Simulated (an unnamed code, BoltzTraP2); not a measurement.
# CsRbBr2 (invented, alpha-NaFeO2 type): band edges, effective masses and transport

Wanted: the gap, valleys, effective masses and constant-relaxation-time transport of CsRbBr2 (invented, alpha-NaFeO2 type).

Method: DFT PBEsol, scalar-relativistic, plane waves, PAW, in the unnamed code.

**1. Set-up**

Symmetry: R-3m, No. 166, trigonal system. Conventional cell: a = 5.028 Å, b = 5.028 Å, c = 24.630 Å, α = 90.00°, β = 90.00°, γ = 120.00°. Nearest to Rb lie 6 Br at 3.55 to 3.56 Å. Cs has 6 Br at 3.55 to 3.56 Å nearest. Nearest to Br lie 3 Rb at 3.55 to 3.56 Å and 3 Cs at 3.55 to 3.56 Å. Farther neighbours and most contacts between anions are not listed.

Coordinates:

```cif
data_structure
_symmetry_space_group_name_H-M 'P 1'
_symmetry_Int_Tables_number 1
_cell_length_a 8.7079
_cell_length_b 8.7079
_cell_length_c 8.7079
_cell_angle_alpha 33.557
_cell_angle_beta 33.557
_cell_angle_gamma 33.557
_cell_volume 179.71
loop_
_atom_site_label
_atom_site_type_symbol
_atom_site_fract_x
_atom_site_fract_y
_atom_site_fract_z
_atom_site_occupancy
Rb1 Rb 0.00000 0.00000 0.00000 1
Cs2 Cs 0.50000 0.50000 0.50000 1
Br3 Br 0.25000 0.25000 0.25000 1
Br4 Br 0.75000 0.75000 0.75000 1
```

**2. A first look on a coarse mesh**

A coarse mesh with broad smearing shows cheaply whether there is a gap and how far the cell is from rest. The later settings follow from it.

File input.yaml:

```yaml
crystal:
  lattice:
    - [2.513765, 1.451323, 8.209921]
    - [-2.513765, 1.451323, 8.209921]
    - [0.0, -2.902645, 8.209921]
  atoms:
    - { symbol: Rb, position: [1.0, 0.0, 0.0] }
    - { symbol: Cs, position: [0.5, 0.5, 0.5] }
    - { symbol: Br, position: [0.25, 0.25, 0.25] }
    - { symbol: Br, position: [0.75, 0.75, 0.75] }
kpoints:
  mp_grid: { grid: [6, 6, 6] }
hamiltonian:
  xc: pbesol
scf:
  occupations: { method: gaussian, width: 0.1 }
output:
  forces: true
  stress: true
  eigenvalues: true
```

Command:

```
> dft run input.yaml --threads 2 --pin off --max-ram 5120MiB --backend cpu --events-out ev --progress --plain --runs-dir out
```

Numbers of over 12 decimals in the logs are rounded to 6 here.

Output:

```text
basis.fft_grid_basis auto: the FFT boxes are laid along the combinations [[1, 0, -1], [0, 1, -1], [0, 0, 1]] of the cell's own vectors, 5.028, 5.028 and 8.708 Å long. The dense box has 36×36×60 points. Along the cell's own vectors, as sized, it would have 60×60×60, 2.78 times as many. Of the 12 symmetry operations that the crystal satisfies within crystal.symmetry.tolerance (time reversal apart; of a slab, those that [...]
Engine: dft, x86_64-unknown-linux-gnu
Pseudopotentials: kind: paw
Pseudopotential: Rb, paw, valence charge 9, recommended cutoff 420 eV (normal), Rb.paw
Pseudopotential: Cs, paw, valence charge 9, recommended cutoff 420 eV (normal), Cs.paw
Pseudopotential: Br, paw, valence charge 7, recommended cutoff 420 eV (normal), Br.paw
Functional definition: PBEsol
  exchange = pbesol_x
  correlation = pbesol_c
Crystal: 4 atoms, lattice volume = 179.713 Å³
Basis set: ecut = 420 eV, 3579 PW (Γ), FFT grids on a1−a3, a2−a3, a3, exchange–correlation on 72×72×120 points (8 copies of the dense FFT grid, shifted against one another)
Bands: 20, of which v1, the nominal top of the filled ones, is band 16 counted from 1 (15 counted from 0)
Symmetry: 12 space group operations
Space group: R-3m (ITA 166), of the structure as read, at distance tolerance 5.6e-5 Å
k-points: 32 of 216
Non-local potential: Rb, projectors of the file, l = 0: 3, l = 1: 2, l = 2: 2
Non-local potential: Cs, projectors of the file, l = 0: 3, l = 1: 2, l = 2: 2, l = 3: 2
Non-local potential: Br, projectors of the file, l = 0: 2, l = 1: 2, l = 2: 2
PAW form: soft (Blöchl's): semilocal exchange-correlation on the pseudo side does not see the compensation charge
PAW frozen core: Rb, regenerated for the run's functional, and the local potential with it (the file was generated under x = pbe(κ = 0.804, μ = 0.219515), c = pbe(β = 0.066725))
PAW frozen core: Cs, regenerated for the run's functional, and the local potential with it (the file was generated under x = pbe(κ = 0.804, μ = 0.219515), c = pbe(β = 0.066725))
PAW frozen core: Br, regenerated for the run's functional, and the local potential with it (the file was generated under x = pbe(κ = 0.804, μ = 0.219515), c = pbe(β = 0.066725))
PAW one-centre angular grid: Rb, 110 points (default); XC on 64 Gauss nodes
PAW one-centre angular grid: Cs, 194 points (default); XC on 64 Gauss nodes
PAW one-centre angular grid: Br, 110 points (default); XC on 64 Gauss nodes
Initial density: superposition of atomic densities (neutral atoms: chi_scale 0, normalization atom), corrected by the library's trained network
Initial wavefunctions: pseudopotential atomic-orbital guess
Functional: x = pbesol(κ = 0.804, μ = 0.123457), c = pbesol(β = 0.046)
SCF iter   1: F=—  HF=-14282.749246 eV  |F-HF|=—  |Δ(HF+E_count)|=         —  Δρ=1.29e-3  dr2=4.91e-3  ethr=1.77e-3  ⟨swp⟩=9.8  Hψ=3889  notcnv=0
preconditioner: auto → Resta (q_TF=auto, 2.046 Å⁻¹)  ε∞=2.7  [insulator: Δε(μ)=4.166 eV  Ē_g=11.373 eV  σ=0.100 eV  W_gap=1.00  n_scr=28 (ndim 8)  ℏωp=14.7 eV  f_vac=0.091  D(μ)=0.00/eV (n_scr^D=0)  ε∞_Penn≈2.7]
SCF iter   2: F=—  HF=-14282.748435 eV  |F-HF|=—  |Δ(HF+E_count)|=   8.11e-4  Δρ=6.50e-4  dr2=9.77e-4  ethr=1.53e-5  ⟨swp⟩=2.1  Hψ=1301  notcnv=0
SCF iter   3: F=—  HF=-14282.748609 eV  |F-HF|=—  |Δ(HF+E_count)|=   1.75e-4  Δρ=1.56e-4  dr2=4.83e-5  ethr=3.05e-6  ⟨swp⟩=2.0  Hψ=903  notcnv=0
SCF iter   4: F=—  HF=-14282.748616 eV  |F-HF|=—  |Δ(HF+E_count)|=   6.43e-6  Δρ=2.23e-5  dr2=1.10e-6  ethr=1.51e-7  ⟨swp⟩=2.2  Hψ=1069  notcnv=0
SCF iter   5: F=—  HF=-14282.748620 eV  |F-HF|=—  |Δ(HF+E_count)|=   4.33e-6  Δρ=6.48e-6  dr2=1.34e-7  ethr=3.44e-9  ⟨swp⟩=2.0  Hψ=1150  notcnv=0
SCF iter   6: F=-14282.748620 eV  HF=-14282.748620 eV  |F-HF|=2.26e-8  |Δ(HF+E_count)|=   4.94e-7  Δρ=1.56e-6  dr2=6.88e-9  ethr=3.13e-10  ⟨swp⟩=8.1  Hψ=3597  notcnv=0
SCF 1 converged in 6 iterations: F = -14282.748620 eV  dr2 = 6.88e-9
  greatest PAW one-centre occupation: 0.973 electrons in one spin orbital (limit 2), on the Rb atom at site 0 (counted from 0), in its partial waves of l = 0
SCF converged after 6 iterations
Free energy (F): -14282.748620 eV
Harris-Foulkes:  -14282.748620 eV  (|F-HF|=2.26e-8)
Internal energy: -14282.748620 eV  (E = F + TS)
E sigma→0 (E₀):  -14282.748620 eV
Fermi energy:    3.116843 eV
--- Per-component energies (eV) ---
  E_band       = -195.322857
  E_kinetic    = 603.313228
  E_local      = -1335.897399  (includes V_loc(G=0)·N_el)
  E_nonlocal   = 346.672056
  E_hartree    = 372.867968
  E_xc         = -826.648209
  E_vxc        = -472.121803  (∫ρ·V_xc dr)
  E_paw        = -11958.302928  (= ΣΔE_a)
  E_vpaw       = -83.025840  (= ΣTr[D̂ρ^β])
  E_aug_tail   = -0.000003  (compensation charges beyond the density's cutoff)
  E_ewald      = -1485.205704
  E_core_change = 0.452371  (= ΣΔE_core)
  E_smearing   = -0.000000  (= −TS)
  E_closure    = 0.000000  (closes the sum)
  Σ components = -14282.748620   (vs F -14282.748620, Δ=0.00e0)
--- Forces (eV/Å), atoms counted from 1 ---
  atom   1  Rb     0.00000000     0.00000000    -0.00000000
  atom   2  Cs     0.00000000     0.00000000    -0.00000000
  atom   3  Br     0.00000000     0.00000000     0.20109624
  atom   4  Br    -0.00000000    -0.00000000    -0.20109624
  max |Σ_I F_I| component: 2.78e-17 eV/Å
--- Stress (GPa, compression-positive) ---
       -0.359998       0.000000      -0.000000
        0.000000      -0.359998      -0.000000
       -0.000000      -0.000000      -0.362298
  P = ⅓ Tr σ = -0.3608 GPa (-3.608 kbar)
--- Band table (eV; the first three rows and the last of 32) ---
  k-point 0: bands = [... 12 lower, 0.6685, 1.0200, 1.0224, 1.0224, 5.2093, 7.6683, 7.7355, 7.7712]
  k-point 1: bands = [... 12 lower, 0.7064, 0.7747, 0.9683, 0.9836, 5.7327, 7.3842, 7.7731, 7.8777]
  k-point 2: bands = [... 12 lower, 0.7184, 0.8210, 0.8542, 0.9150, 6.7459, 7.0156, 7.5568, 8.2345]
  k-point 31: bands = [... 12 lower, 0.7961, 0.7961, 0.8803, 0.8803, 6.3586, 6.4871, 7.4559, 7.9375]
```

Elapsed: 3.3 s, on 2 threads of Intel Xeon Platinum 8488C (Sapphire Rapids), shared host; peak memory 0.5 GiB; 5.3 s of CPU time.

In the SCF lines HF is the Harris–Foulkes energy and dr2 the Hartree energy of the density residual, in eV; the loop may stop once dr2 is under the threshold and the program's other checks hold. Hψ counts applications of the Hamiltonian.

This step gave:

- free energy: -14282.7486 eV
- pressure: -0.3608 GPa
- energy per atom: -3570.6872 eV
- volume per atom: 44.93 Å³
- VBM k: 0, 0, 0
- CBM k: 0, 0, 0
- gap on the ground-state mesh: 4.187 eV
- direct gap on the ground-state mesh: 4.187 eV

Force by atom:

| atom | x (eV/Å) | y (eV/Å) | z (eV/Å) | size |
| --- | --- | --- | --- | --- |
| Rb1 | 0.000 | 0.000 | 0.000 | 0.000 |
| Cs2 | 0.000 | 0.000 | 0.000 | 0.000 |
| Br3 | 0.000 | 0.000 | 0.201 | 0.201 |
| Br4 | 0.000 | 0.000 | -0.201 | 0.201 |

The cell starts near rest (-0.4 GPa), and the mesh shows a gap of 4.19 eV.

**3. Relaxation**

Gaps and masses hang on the geometry, which is therefore relaxed at this level first.

Edit input.yaml of step 2 so:

```diff
@@ -15,3 +15,3 @@
 scf:
-  occupations: { method: gaussian, width: 0.1 }
+  occupations: { method: gaussian, width: 0.02 }
 output:
@@ -20 +20,6 @@
   eigenvalues: true
+relax:
+  adjacent_minimum: "off"
+  f_tol: 0.005
+  max_steps: 80
+  cell: { stress_tol: 0.05 }
```

Output:

```text
[...]
Crystal: 4 atoms, lattice volume = 179.713 Å³
Basis set: ecut = 420 eV, 3579 PW (Γ), FFT grids on a1−a3, a2−a3, a3, exchange–correlation on 72×72×120 points (8 copies of the dense FFT grid, shifted against one another)
Bands: 20, of which v1, the nominal top of the filled ones, is band 16 counted from 1 (15 counted from 0)
Symmetry: 12 space group operations
[...]
k-points: 32 of 216
[...]
SCF iter   1: F=—  HF=-14282.749220 eV  |F-HF|=—  |Δ(HF+E_count)|=         —  Δρ=1.29e-3  dr2=4.91e-3  ethr=1.77e-3  ⟨swp⟩=11.2  Hψ=4186  notcnv=0
[...]
SCF iter   6: F=-14282.748620 eV  HF=-14282.748620 eV  |F-HF|=2.06e-8  |Δ(HF+E_count)|=   4.78e-7  Δρ=1.54e-6  dr2=6.94e-9  ethr=3.13e-10  ⟨swp⟩=7.9  Hψ=3458  notcnv=0
SCF 1 converged in 6 iterations: F = -14282.748620 eV  dr2 = 6.94e-9
[...]
relax step   1: F+E_penalty+E_count = -14282.74862043 eV  Δ(F+E_penalty+E_count) = +0.000e0 eV  max|allowed force component| = 2.011e-1 eV/Å  Δτ_max = 0.0000 Å  P = -0.361 GPa  Ω = 179.713 Å³  (6 SCF iters, dr2 threshold 1.00e-7 eV, accepted)
Crystal: 4 atoms, lattice volume = 177.403 Å³
Basis set: ecut = 420 eV, 3477 PW (Γ), FFT grids on a1−a3, a2−a3, a3, exchange–correlation on 72×72×120 points (8 copies of the dense FFT grid, shifted against one another)
[...]
iter 1 solved again at ethr=1.38e-5 eV; its pass at ethr=3.10e-3 eV (dr2=4.43e-3 eV) is discarded
[...]
SCF iter   5: F=-14282.772130 eV  HF=-14282.772130 eV  |F-HF|=1.44e-7  |Δ(HF+E_count)|=   1.66e-6  Δρ=4.07e-6  dr2=4.15e-8  ethr=1.25e-9  ⟨swp⟩=7.9  Hψ=3611  notcnv=0
SCF 2 converged in 5 iterations: F = -14282.772130 eV  dr2 = 4.15e-8
relax step   2: F+E_penalty+E_count = -14282.77212968 eV  Δ(F+E_penalty+E_count) = -2.351e-2 eV  max|allowed force component| = 8.219e-2 eV/Å  Δτ_max = 0.0660 Å  P = -0.285 GPa  Ω = 177.403 Å³  energy of the carried Pulay correction = +8.645e-5 eV  (5 SCF iters, dr2 threshold 4.00e-7 eV, accepted)
Crystal: 4 atoms, lattice volume = 173.589 Å³
Basis set: ecut = 420 eV, 3381 PW (Γ), FFT grids on a1−a3, a2−a3, a3, exchange–correlation on 72×72×120 points (8 copies of the dense FFT grid, shifted against one another)
[...]
SCF iter   5: F=-14282.780036 eV  HF=-14282.780035 eV  |F-HF|=4.94e-7  |Δ(HF+E_count)|=   1.36e-6  Δρ=9.35e-6  dr2=1.80e-7  ethr=1.25e-9  ⟨swp⟩=7.6  Hψ=3563  notcnv=0
SCF 3 converged in 5 iterations: F = -14282.780036 eV  dr2 = 1.80e-7
relax step   3: F+E_penalty+E_count = -14282.78003591 eV  Δ(F+E_penalty+E_count) = -7.906e-3 eV  max|allowed force component| = 1.878e-2 eV/Å  Δτ_max = 0.0547 Å  P = -0.058 GPa  Ω = 173.589 Å³  energy of the carried Pulay correction = +2.316e-4 eV  (5 SCF iters, dr2 threshold 4.00e-7 eV, accepted)
[...]
relax step   4: F+E_penalty+E_count = -14282.78029215 eV  Δ(F+E_penalty+E_count) = -2.562e-4 eV  max|allowed force component| = 6.228e-3 eV/Å  Δτ_max = 0.0058 Å  P = -0.028 GPa  Ω = 173.231 Å³  energy of the carried Pulay correction = +2.454e-4 eV  (4 SCF iters, dr2 threshold 2.20e-8 eV, accepted)
[...]
relax step   5: F+E_penalty+E_count = -14282.78035683 eV  Δ(F+E_penalty+E_count) = -6.468e-5 eV  max|allowed force component| = 5.715e-5 eV/Å  Δτ_max = 0.0027 Å  P = +0.001 GPa  Ω = 172.864 Å³  energy of the carried Pulay correction = +2.596e-4 eV  (5 SCF iters, dr2 threshold 2.42e-9 eV, accepted)
[...]
SCF iter   1: F=—  HF=-14282.780130 eV  |F-HF|=—  |Δ(HF+E_count)|=         —  Δρ=1.82e-5  dr2=8.14e-8  ethr=6.53e-7  ⟨swp⟩=3.3  Hψ=5969  notcnv=0
eigensolver tolerance schedule: the retry pair's looser diagonalisation over-reported the residual by 2565.99 of it (diagonalisation noise at 1.18 of the residual, at the tolerance the schedule requests for it); recorded, not acted on — ethr = c·dr2/N_el stays at c = 1.0e-1
[...]
SCF iter   2: F=—  HF=-14282.780074 eV  |F-HF|=—  |Δ(HF+E_count)|=   5.53e-5  Δρ=9.47e-6  dr2=2.16e-8  ethr=2.55e-10  ⟨swp⟩=3.5  Hψ=1640  notcnv=0
[...]
SCF iter   5: F=-14282.780074 eV  HF=-14282.780074 eV  |F-HF|=1.27e-11  |Δ(HF+E_count)|=  3.64e-11  Δρ=4.04e-8  dr2=3.44e-12  ethr=1.00e-12  ⟨swp⟩=5.5  Hψ=2726  notcnv=0
SCF 6 converged in 5 iterations: F = -14282.780074 eV  dr2 = 3.44e-12
relax step   6: F+E_penalty+E_count = -14282.78007439 eV  Δ(F+E_penalty+E_count) = +2.824e-4 eV  max|allowed force component| = 6.802e-5 eV/Å  Δτ_max = 0.0000 Å  P = +0.002 GPa  Ω = 172.864 Å³  stress off target by 7.00e-3 GPa  SCF on the basis re-selected at this cell (its energy is not comparable with the rows above)  (5 SCF iters)
basis re-selected at this cell: Δ(F+E_penalty+E_count) = +2.824e-4 eV, ΔP = +0.001 GPa vs the last step (what re-selecting the basis moved, of the pressure what is left beyond the Pulay correction that the steps carried, after the strain that the cell walked since its last selection, with what the two solves' SCF thresholds leave and, on support functions, any second-order correction that the steps lacked; it is no m [...]
SCF converged after 5 iterations
Free energy (F): -14282.780074 eV
[...]
Internal energy: -14282.780074 eV  (E = F + TS)
E sigma→0 (E₀):  -14282.780074 eV
Fermi energy:    3.428148 eV
[...]
--- Forces (eV/Å), atoms counted from 1 ---
  atom   1  Rb    -0.00000000     0.00000000     0.00000000
  atom   2  Cs     0.00000000    -0.00000000     0.00000000
  atom   3  Br     0.00000000     0.00000000     0.00006802
  atom   4  Br    -0.00000000    -0.00000000    -0.00006802
  max |Σ_I F_I| component: 4.01e-30 eV/Å
--- Stress (GPa, compression-positive) ---
       -0.000305       0.000000      -0.000000
        0.000000      -0.000305       0.000000
       -0.000000       0.000000       0.007001
  P = ⅓ Tr σ = 0.0021 GPa (0.021 kbar)
--- Band table (eV; the first three rows and the last of 32) ---
  k-point 0: bands = [... 12 lower, 0.9041, 1.2831, 1.2831, 1.2973, 5.5590, 7.7174, 8.0113, 8.0113]
  k-point 1: bands = [... 12 lower, 0.9740, 0.9927, 1.2301, 1.2381, 6.1103, 7.5686, 7.9908, 8.1714]
  k-point 2: bands = [... 12 lower, 0.9678, 1.0354, 1.1297, 1.1520, 7.1286, 7.2011, 7.9159, 8.5294]
  k-point 31: bands = [... 12 lower, 1.0793, 1.0793, 1.0907, 1.0907, 6.7850, 6.8442, 7.5030, 8.4225]
--- Relaxed structure (5 steps of the walk, 5 accepted, 1 SCFs on fresh bases) ---
  F+E_penalty+E_count = -14282.78007439 eV   max|allowed force component| = 6.802e-5 eV/Å   (the final SCF, on the basis selected at the relaxed cell)
  cell:  # Å, volume = 172.8639 Å³
    - [2.479245, 1.431393, 8.118482]
    - [-2.479245, 1.431393, 8.118482]
    - [0, -2.862785, 8.118482]
  atoms:
    - { symbol: Rb, position: [1.0, 1.1102230246251565e-16, 0.0] }
    - { symbol: Cs, position: [0.500000, 0.500000, 0.500000] }
    - { symbol: Br, position: [0.254551, 0.254551, 0.254551] }
    - { symbol: Br, position: [0.745449, 0.745449, 0.745449] }
```

Run time: 14 s. Hardware: 2 threads; peak memory 0.56 GiB.

Relaxation path:

| step | energy less that of the first step (eV) | largest force component (eV/Å) | pressure (GPa) | volume (Å³) |
| --- | --- | --- | --- | --- |
| 1 | 0.0000 | 0.2011 | -0.36 | 179.71 |
| 2 | -0.0235 | 0.0822 | -0.29 | 177.40 |
| 3 | -0.0314 | 0.0188 | -0.06 | 173.59 |
| 4 | -0.0317 | 0.0062 | -0.03 | 173.23 |
| 5 | -0.0317 | 0.0001 | 0.00 | 172.86 |
| 6* | -0.0315 | 0.0001 | 0.00 | 172.86 |

Relaxation steps marked * repeat the geometry before them on a plane-wave basis chosen anew for their cell, so energy and pressure can jump there.

The run keeps the 12 symmetry operations that it works with, so distortions that break them were not tested.

| conventional cell, symmetrised | before | after | change |
| --- | --- | --- | --- |
| a (Å) | 5.028 | 4.958 | -1.4 % |
| b (Å) | 5.028 | 4.958 | -1.4 % |
| c (Å) | 24.630 | 24.355 | -1.1 % |
| volume (Å³/atom) | 44.93 | 43.22 | -3.8 % |

The atoms that moved most (Å, as changes of fractional coordinates times the final cell):

| atom | dx | dy | dz | length |
| --- | --- | --- | --- | --- |
| Br3 | 0.000 | 0.000 | 0.111 | 0.111 |
| Br4 | 0.000 | 0.000 | -0.111 | 0.111 |

The relaxed structure:

```xyz
4
Lattice="2.4792 1.4314 8.1185 -2.4792 1.4314 8.1185 0.0000 -2.8628 8.1185" Properties=species:S:1:pos:R:3 pbc="T T T"
Rb    2.4792    1.4314    8.1185
Cs    0.0000    0.0000   12.1777
Br    0.0000    0.0000    6.1997
Br    0.0000    0.0000   18.1557
```

This step gave:

```yaml
free_energy: -14282.7801 eV
pressure: 0.002130 GPa
energy_per_atom: -3570.6950 eV
volume_per_atom: 43.22 Å³
gap_on_the_ground_state_mesh: 4.262 eV
direct_gap_on_the_ground_state_mesh: 4.262 eV
```

The relaxation ends with a largest force component of 6.8e-5 eV/Å and a pressure of 0.00 GPa.

**4. Tighter thresholds**

The runs that follow take small differences, which need a base closer to rest than an ordinary relaxation gives.

File input.yaml:

```yaml
crystal:
  lattice:
    - [2.4792448201, 1.4313928291, 8.1184816309]
    - [-2.4792448201, 1.4313928291, 8.1184816309]
    - [0.0, -2.8627851637, 8.118481718]
  atoms:
    - { symbol: Rb, position: [1.0, 0.0, 0.0] }
    - { symbol: Cs, position: [0.5, 0.5, 0.5] }
    - { symbol: Br, position: [0.2545514716, 0.2545514716, 0.2545514716] }
    - { symbol: Br, position: [0.7454485284, 0.7454485284, 0.7454485284] }
kpoints:
  mp_grid: { grid: [6, 6, 6] }
hamiltonian:
  xc: pbesol
scf:
  occupations: { method: fixed }
output:
  forces: true
  stress: true
  eigenvalues: true
relax:
  adjacent_minimum: "off"
  f_tol: 0.001
  max_steps: 60
  cell: { stress_tol: 0.01 }
```

Output:

```text
[...]
Crystal: 4 atoms, lattice volume = 172.864 Å³
Basis set: ecut = 420 eV, 3381 PW (Γ), FFT grids on a1−a3, a2−a3, a3, exchange–correlation on 72×72×120 points (8 copies of the dense FFT grid, shifted against one another)
Bands: 20, of which v1, the nominal top of the filled ones, is band 16 counted from 1 (15 counted from 0)
Symmetry: 12 space group operations
[...]
cell:  # Å, volume = 172.8639 Å³
    - [2.479245, 1.431393, 8.118482]
    - [-2.479245, 1.431393, 8.118482]
    - [0.0, -2.862785, 8.118482]
  atoms:
    - { symbol: Rb, position: [1.0, 5.551115123125783e-17, -5.551115123125783e-17] }
    - { symbol: Cs, position: [0.500000, 0.500000, 0.500000] }
    - { symbol: Br, position: [0.254551, 0.254551, 0.2545514716] }
    - { symbol: Br, position: [0.745449, 0.745449, 0.745449] }
[key lines of the parts left out:]
SCF converged after 6 iterations
Free energy (F): -14282.780074 eV
Fermi energy:    1.297289 eV
P = ⅓ Tr σ = 0.0021 GPa (0.021 kbar)
```

Elapsed: 5.1 s, on 2 threads; peak memory 0.52 GiB.

Little changed from the start: no atom moved by 0.005 Å and no cell edge by 0.1 %.

Numbers from this step:

```yaml
pressure: 0.002129 GPa
```

[end of part 1 of 3]

[Launcher and loader lines and one remark on files are left out of these logs.]

[Logs are printed without paths, hosts, clocks, repeated set-up lines and the standing remarks that a program may print on its own settings, such as how far it seeks lower states.]

[Hosts, paths, dates, database ids (printed as entryN), source tags and the programs' standing remarks are cut or masked in the printed files.]
